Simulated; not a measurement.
Records of electronic-structure calculations.

**linear Si chain under tension and compression**

The cell holds 1 atom: 1 Si. Cell: a = 7.500 Å, b = 7.500 Å, c = 2.241 Å, α = 90.0°, β = 90.0°, γ = 90.0°. Vacuum lies along a and b. The structure's axis is c.

```xyz
1
Lattice="7.5000 0.0000 0.0000 0.0000 7.5000 0.0000 0.0000 0.0000 2.2411" Properties=species:S:1:pos:R:3
Si    3.7500    3.7500    0.0000
```

* method: DFT RPBE, plane waves, PAW; relaxation of a chain's period (and 1 further level or step)
* program: unnamed code
* settings of one run: cutoff 420 eV, 1×1×39 k-mesh, Fermi-Dirac occupations, smearing width 0.05 eV, collinear spin, starting moments 0.3 μB
* cost: 10 runs, 1.8 min in all on 4 threads of Arm Neoverse V2, shared host (the runs of this entry)
* notes: Values taken over the cell’s volume include its vacuum. The program’s warnings: seeded moment not kept. The lead’s cell of one atom keeps the chain straight and evenly spaced; a zigzag or dimerised form may lie lower.
* relaxed cell length: 2.241 Å
* conductance at period × 0.88: 2.00 G₀
* conductance at period × 1.0: 3.00 G₀
* conductance at period × 1.13: 3.00 G₀
* conductance at period × 1.3: 3.00 G₀
* absolute moment at period × 0.88: 0 μB
* absolute moment at period × 1.0: 0 μB
* absolute moment at period × 1.3: 0 μB

No moment survives at any length. The conductance goes from 2.00 G₀ at the shortest period to 3.00 G₀ at the longest, as band edges move through the Fermi level.

[Logs are printed without paths, hosts, clocks, repeated set-up lines and the standing remarks that a program may print on its own settings, such as how far it seeks lower states.]

[Hosts, paths, dates, database ids (printed as entryN), source tags and the programs' standing remarks are cut or masked in the printed files.]
